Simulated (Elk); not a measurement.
## Magnetic state of NaVS2 from several starts

Does NaVS2 prefer parallel or opposed moments, or none?

Calculated with Elk 11.2.3 (patched build); LDA (Perdew-Wang); all-electron APW+lo, Dirac cores, scalar-relativistic bands.

### Step 1. The starting structure

Symmetry: R3m, No. 160, trigonal system. The conventional cell has a = 3.346 Å, b = 3.346 Å, c = 21.020 Å, α = 90.00°, β = 90.00°, γ = 120.00°. Nearest to Na lie 6 S at 2.80 to 3.07 Å. Nearest to V lie 6 S at 2.27 to 2.39 Å. Nearest to S lie 3 V at 2.27 Å and 3 Na at 3.07 Å. Nearest to S lie 3 V at 2.39 Å and 3 Na at 2.80 Å. Farther neighbours and most contacts between anions are not listed.

Coordinates:

```cif
data_structure
_symmetry_space_group_name_H-M 'P 1'
_symmetry_Int_Tables_number 1
_cell_length_a 7.2681
_cell_length_b 7.2681
_cell_length_c 7.2681
_cell_angle_alpha 26.616
_cell_angle_beta 26.616
_cell_angle_gamma 26.616
_cell_volume 67.94
loop_
_atom_site_label
_atom_site_type_symbol
_atom_site_fract_x
_atom_site_fract_y
_atom_site_fract_z
_atom_site_occupancy
Na1 Na 0.83000 0.83000 0.83000 1
V2 V 0.00000 0.00000 0.00000 1
S3 S 0.61000 0.61000 0.61000 1
S4 S 0.40000 0.40000 0.40000 1
```

The settings of this session are not all sound (see the inputs), so it shows what such settings give, not the properties of the crystal.

### Step 2. Order 1, typed as ferro +

The parallel start comes first: it fits the smallest cell, keeps the most symmetry and shows whether parallel moments form.

Moments are seeded by fields in the spheres (the last three columns under atoms), set against the wanted direction and reduced each loop.

elk.in reads:

```
tasks
  0
  33
  73

xctype
  3

rgkmax
  7.0

nempty
  3

swidth
  0.005

reducebf
  0.6

epsengy
  1e-05

maxscl
  100

lmaxi
  3

mixtype
  3

mixsdb
  8

spincore
  .true.

spinpol
  .true.

sppath
  './'

avec
  3.16151180650 1.82529969261 13.24068104661
  -3.16151180650 1.82529969261 13.24068104661
  0.00000000000 -3.65059938504 13.24068104661

atoms
  3
  'Na.in'
  1
  0.8300000000 0.8300000000 0.8300000000   0.000000 0.000000 0.000000
  'V.in'
  1
  0.0000000000 0.0000000000 0.0000000000   0.000000 0.000000 -0.150000
  'S.in'
  2
  0.6100000000 0.6100000000 0.6100000000   0.000000 0.000000 0.000000
  0.4000000000 0.4000000000 0.4000000000   0.000000 0.000000 0.000000

ngridk
  8 8 8

plot3d
  0 0 0
  1 0 0
  0 1 0
  0 0 1
  37 37 37
```

Started as:

```
OMP_NUM_THREADS=4 elk
```

Numbers of over 12 decimals in the logs are rounded to 6 here.

Log:

```text
Warning(init1): few empty states an atom for a second variation :    3.000000000
 they are its basis, with spin, DFT+U, afieldc (12 by default), in Hartree-Fock and RDMFT; 30 and more for pressures
Info(gndstate): no moment of its own; a second start begins; STATE.OUT holds the state before
Info(gndstate): the second start gave no lower state; one of another order, or behind a
 stronger field, isn't excluded
Warning(gndstate): core states of species 3 leak from the muffin-tin :   0.2215693777E-03

--- INFO.OUT ---
┌─────────────────────────┐
│ Elk code version 11.2.3 │
└─────────────────────────┘

All units are atomic (Hartree, Bohr, etc.)

┌─────────────────────────────────────────────────┐
│ Ground-state run starting from atomic densities │
└─────────────────────────────────────────────────┘

Lattice vectors :
   3.161511807       1.825299693       13.24068105
  -3.161511807       1.825299693       13.24068105
   0.000000000      -3.650599385       13.24068105

Reciprocal lattice vectors :
  0.9936994849      0.5737126651      0.1581788048
 -0.9936994849      0.5737126651      0.1581788048
 -0.2301337972E-16  -1.147425330      0.1581788048

Unit cell volume      :    458.4485073
Brillouin zone volume :   0.5410645023

Muffin-tin inner radius fraction :   0.1000000000E-01

Nuclei treated as point charges

Species : 1 (Na)
 parameters loaded from : Na.in
 name : sodium
 nuclear charge    :   -11.00000000
 electronic charge :    11.00000000
 atomic mass :    41907.78703
 muffin-tin radius :    2.200000000
 number of radial points in muffin-tin :    397
 inner part over the whole radius :   0.9883648912E-02
 number on inner part of muffin-tin    :    276
 approximate nuclear radius :   0.5574345702E-04
 number of mesh points to nuclear radius :    120
 atomic positions (lattice), magnetic fields (Cartesian) :
  1 :   0.00000000  0.00000000  0.00000000    0.00000000  0.00000000  0.00000000

Species : 2 (V)
 parameters loaded from : V.in
 name : vanadium
 nuclear charge    :   -23.00000000
 electronic charge :    23.00000000
 atomic mass :    92860.67382
 muffin-tin radius :    2.211529108
 number of radial points in muffin-tin :    497
 inner part over the whole radius :   0.9851176253E-02
 number on inner part of muffin-tin    :    349
 approximate nuclear radius :   0.6897515165E-04
 number of mesh points to nuclear radius :    165
 atomic positions (lattice), magnetic fields (Cartesian) :
  1 :   0.17000000  0.17000000  0.17000000    0.00000000  0.00000000 -0.15000000

Species : 3 (S)
 parameters loaded from : S.in
 name : sulphur
 nuclear charge    :   -16.00000000
 electronic charge :    16.00000000
 atomic mass :    58450.91931
 muffin-tin radius :    2.027235016
 number of radial points in muffin-tin :    397
 inner part over the whole radius :   0.9944792568E-02
 number on inner part of muffin-tin    :    277
 approximate nuclear radius :   0.6195814986E-04
 number of mesh points to nuclear radius :    126
 atomic positions (lattice), magnetic fields (Cartesian) :
  1 :   0.78000000  0.78000000  0.78000000    0.00000000  0.00000000  0.00000000
  2 :   0.57000000  0.57000000  0.57000000    0.00000000  0.00000000  0.00000000

Total number of atoms per unit cell :    4
Total muffin-tin volume :    159.7054311
 ratio of muffin-tin to unit cell volume :   0.3483606741

Spin treatment :
 spin-polarised
 spin-polarised core states
 global magnetic field (Cartesian) :    0.000000000       0.000000000       0.000000000
 collinear magnetisation in z-direction

Number of Bravais lattice symmetries :   12
Number of crystal symmetries         :    6
Crystal has no inversion symmetry
Complex Hermitian eigensolver will be used

k-point grid :      8     8     8
k-point offset :    0.000000000       0.000000000       0.000000000
k-point set is reduced with full crystal symmetry group
Total number of k-points :      120

Muffin-tin radius times maximum |G+k| :    7.000000000
 using average radius
Maximum |G+k| for APW functions       :    3.307347371
Maximum (1/2)|G+k|²                   :    5.469273317
Maximum |G| for potential and density :    12.00000000
Constant for pseudocharge density :    7
 order of it for each species :   14  14  14
 order of it for pair densities of each species (exact exchange by exxq0 0: 14) :   10  11   9
Radial integration step length :    1

G-vector grid sizes :     54    54    54
Number of G-vectors :    13329

Maximum angular momentum used for
 APW functions            :    8
 outer part of muffin-tin :    6
 inner part of muffin-tin :    3

Total nuclear charge    :   -66.00000000
Total core charge       :    32.00000000
Total valence charge    :    34.00000000
Total excess charge     :    0.000000000
Total electronic charge :    66.00000000

Effective Wigner radius, rₛ :    1.183639199

Number of empty states         :     12
Total number of valence states :     60
Total number of core states    :     32

Third-order local-orbitals added for an l without core states : T
Total number of local-orbitals :     39

Exchange-correlation functional :      3     0     0
 Perdew-Wang/Ceperley-Alder, Phys. Rev. B 45, 13244 (1992)
 gradient requirement :    0
 local density approximation (LDA)

Smearing type :    3
 Fermi-Dirac
Smearing width :   0.5000000000E-02
Effective electronic temperature (K) :    1578.875124

Mixing type :    3
 Broyden mixing, J. Phys. A: Math. Gen. 17, L317 (1984)

Kohn-Sham potential initialised from atomic data

┌──────────────────────────────┐
│ Self-consistent loop started │
└──────────────────────────────┘

┌─────────────────┐
│ Loop number : 1 │
└─────────────────┘

Energies :
 Fermi                       :     0.120882
 sum of occupied eigenvalues :     -1086.4699603754
 electron kinetic            :      1916.7900376207
 core electron kinetic       :      1755.9837095247
 Coulomb                     :     -3716.7266637951
 Coulomb potential           :     -2854.0935921684
 nuclear-nuclear             :     -279.30730550137
 electron-nuclear            :     -4028.6280332917
 Hartree                     :      591.20867499790
 Madelung                    :     -2289.6798677109
 xc potential                :     -149.10450418598
 xc effective B-field        :    -0.44839299326260E-01
 external B-field            :      0.000000
 exchange                    :     -100.95080678008
 correlation                 :     -5.237081
 electron entropic           :    -0.66254633392091E-02
 total energy                :     -1906.1311391335
 (external B-field energy excluded from total)

Density of states at Fermi energy :    85.66871922
 (states/Hartree/unit cell)

Estimated indirect band gap :   0.1067822754E-03
 from k-point 14 to k-point 5
[...]
total calculated charge     :    65.99882191
 total charge                :    66.00000000
 error                       :   0.1178087779E-02

Moments :
 interstitial                :   0.2452235501
 muffin-tins
  species : 1 (Na)
   atom 1                    :   0.2832092685E-02
  species : 2 (V)
   atom 1                    :    1.531089505
  species : 3 (S)
   atom 1                    :   0.2932538458E-02
   atom 2                    :  -0.4651063044E-02
 total in muffin-tins        :    1.532203073
 total moment                :    1.777426624

┌─────────────────┐
│ Loop number : 2 │
└─────────────────┘

Energies :
 Fermi                       :     0.122622
 sum of occupied eigenvalues :     -1086.3835126674
 electron kinetic            :      1916.8584633480
 core electron kinetic       :      1756.0367431568
 Coulomb                     :     -3716.7109235058
 Coulomb potential           :     -2854.2237456417
 nuclear-nuclear             :     -279.30730550137
 electron-nuclear            :     -4028.4652790879
 Hartree                     :      591.06166108351
 Madelung                    :     -2289.5990506849
 xc potential                :     -148.95916394430
 xc effective B-field        :    -0.45234235816537E-01
 external B-field            :      0.000000
 exchange                    :     -100.94721443346
 correlation                 :     -5.236857
 electron entropic           :    -0.66476977936692E-02
 total energy                :     -1906.0431792293
 (external B-field energy excluded from total)

Density of states at Fermi energy :    86.00763425
 (states/Hartree/unit cell)

Estimated indirect band gap :   0.8533357795E-04
 from k-point 14 to k-point 111
Estimated direct band gap   :   0.2630859485E-02
 at k-point 62

Charges :
 core                        :    32.00000000
 valence                     :    34.00000000
 interstitial                :    6.205109688
 muffin-tins (core leakage)
  species : 1 (Na)
   atom 1                    :    10.00606977     ( -0.1555072445E-05)
  species : 2 (V)
   atom 1                    :    21.32600071     ( -0.3482173369E-05)
  species : 3 (S)
   atom 1                    :    14.25570977     (  0.2246700504E-03)
   atom 2                    :    14.20711007     (  0.2233062789E-03)
 total in muffin-tins        :    59.79489031
 total calculated charge     :    65.99882355
 total charge                :    66.00000000
 error                       :   0.1176453921E-02

Moments :
 interstitial                :   0.2451812622
 muffin-tins
  species : 1 (Na)
   atom 1                    :   0.2920949569E-02
  species : 2 (V)
   atom 1                    :    1.525346148
  species : 3 (S)
   atom 1                    :   0.2892754527E-02
   atom 2                    :  -0.4588240632E-02
 total in muffin-tins        :    1.526571611
 total moment                :    1.771752873

RMS change in Kohn-Sham potential (target) :   0.2170262037     (  0.1000000000E-05)
Absolute change in total energy (target)   :   0.8795990421E-01 (  0.1000000000E-04)

[... loops 3 to 57 left out ...]

┌──────────────────┐
│ Loop number : 58 │
└──────────────────┘

Energies :
 Fermi                       :     0.232660
 sum of occupied eigenvalues :     -1080.4909866100
 electron kinetic            :      1917.4353476641
 core electron kinetic       :      1756.2007384719
 Coulomb                     :     -3716.6368904638
 Coulomb potential           :     -2857.6961345793
 nuclear-nuclear             :     -279.30730550137
 electron-nuclear            :     -4024.8234933685
 Hartree                     :      587.49390840607
 Madelung                    :     -2287.7888231741
 xc potential                :     -140.23019969470
 xc effective B-field        :    -0.17938453965512E-10
 external B-field            :      0.000000
 exchange                    :     -100.83101841045
 correlation                 :     -5.235527
 electron entropic           :    -0.62339087828057E-02
 total energy                :     -1905.2743218244
 (external B-field energy excluded from total)

Density of states at Fermi energy :    72.00132274
 (states/Hartree/unit cell)

Estimated indirect band gap :   0.9767938096E-03
 from k-point 58 to k-point 9
Estimated direct band gap   :   0.8654871096E-02
 at k-point 2

Charges :
 core                        :    32.00000000
 valence                     :    34.00000000
 interstitial                :    6.500428135
 muffin-tins (core leakage)
  species : 1 (Na)
   atom 1                    :    10.06024501     ( -0.1555072439E-05)
  species : 2 (V)
   atom 1                    :    21.28482395     ( -0.3482210282E-05)
  species : 3 (S)
   atom 1                    :    14.10475672     (  0.2215693766E-03)
   atom 2                    :    14.04974619     (  0.2200127515E-03)
 total in muffin-tins        :    59.49957187
 total calculated charge     :    65.99890579
 total charge                :    66.00000000
 error                       :   0.1094211991E-02

Moments :
 interstitial                :  -0.4194768082E-05
 muffin-tins
  species : 1 (Na)
   atom 1                    :  -0.1663658181E-07
  species : 2 (V)
   atom 1                    :  -0.3015714973E-04
  species : 3 (S)
   atom 1                    :   0.5323627055E-08
   atom 2                    :  -0.2100896751E-06
 total in muffin-tins        :  -0.3037855236E-04
 total moment                :  -0.3457332045E-04

RMS change in Kohn-Sham potential (target) :   0.2210295501E-06 (  0.1000000000E-05)
Absolute change in total energy (target)   :   0.6995835520E-05 (  0.1000000000E-04)

Convergence targets achieved

┌──────────────────┐
│ Loop number : 59 │
└──────────────────┘

Energies :
 Fermi                       :     0.232660
 sum of occupied eigenvalues :     -1080.4909867155
 electron kinetic            :      1917.4353479746
 core electron kinetic       :      1756.2007386499
 Coulomb                     :     -3716.6368906715
 Coulomb potential           :     -2857.6961340338
 nuclear-nuclear             :     -279.30730550137
 electron-nuclear            :     -4024.8234943360
 Hartree                     :      587.49390916592
 Madelung                    :     -2287.7888236546
 xc potential                :     -140.23020065633
 xc effective B-field        :    -0.17873275107073E-10
 external B-field            :      0.000000
 exchange                    :     -100.83101843589
 correlation                 :     -5.235527
 electron entropic           :    -0.62339088244374E-02
 total energy                :     -1905.2743217480
 (external B-field energy excluded from total)

Density of states at Fermi energy :    72.00132269
 (states/Hartree/unit cell)

Estimated indirect band gap :   0.9767960616E-03
 from k-point 58 to k-point 9
Estimated direct band gap   :   0.8654871710E-02
 at k-point 8

Charges :
 core                        :    32.00000000
 valence                     :    34.00000000
 interstitial                :    6.500428113
 muffin-tins (core leakage)
  species : 1 (Na)
   atom 1                    :    10.06024500     ( -0.1555072447E-05)
  species : 2 (V)
   atom 1                    :    21.28482401     ( -0.3482209580E-05)
  species : 3 (S)
   atom 1                    :    14.10475670     (  0.2215693777E-03)
   atom 2                    :    14.04974617     (  0.2200127522E-03)
 total in muffin-tins        :    59.49957189
 total calculated charge     :    65.99890579
 total charge                :    66.00000000
 error                       :   0.1094211995E-02

Moments :
 interstitial                :  -0.4191899496E-05
 muffin-tins
  species : 1 (Na)
   atom 1                    :  -0.1722228538E-07
  species : 2 (V)
   atom 1                    :  -0.3010814877E-04
  species : 3 (S)
   atom 1                    :   0.5188283869E-08
   atom 2                    :  -0.2087451634E-06
 total in muffin-tins        :  -0.3032892793E-04
 total moment                :  -0.3452082743E-04

┌──────────────────────────────┐
│ Self-consistent loop stopped │
└──────────────────────────────┘

Warning : core states of species 3 leak from the muffin-tin :   0.2215693777E-03

Wrote STATE.OUT
```

Elapsed: 8 min, on 4 threads of Arm Neoverse V1, shared host; peak memory 0.23 GiB; 31 min of CPU time.

The moments died away, and this build then starts once more from a stronger push, within the same count of loops. That gave no lower state.

The spin moment in the muffin-tin sphere vanishes on all atoms.

Read from the output:

```
final state : non-magnetic
```

After 59 cycles the seed has died away: no moment is left.

[end of part 1 of 2]

[Logs and program files are shortened in this print: banners, set-up blocks, solver, clock and traceback lines can be left out without a mark of their own.]

[Logs are printed without paths, hosts, clocks, repeated set-up lines and the standing remarks that a program may print on its own settings, such as how far it seeks lower states.]

[Hosts, paths, dates, database ids (printed as entryN), source tags and the programs' standing remarks are cut or masked in the printed files.]

[Where a cell is said to come from a database of computed structures, the database is the Materials Project.]
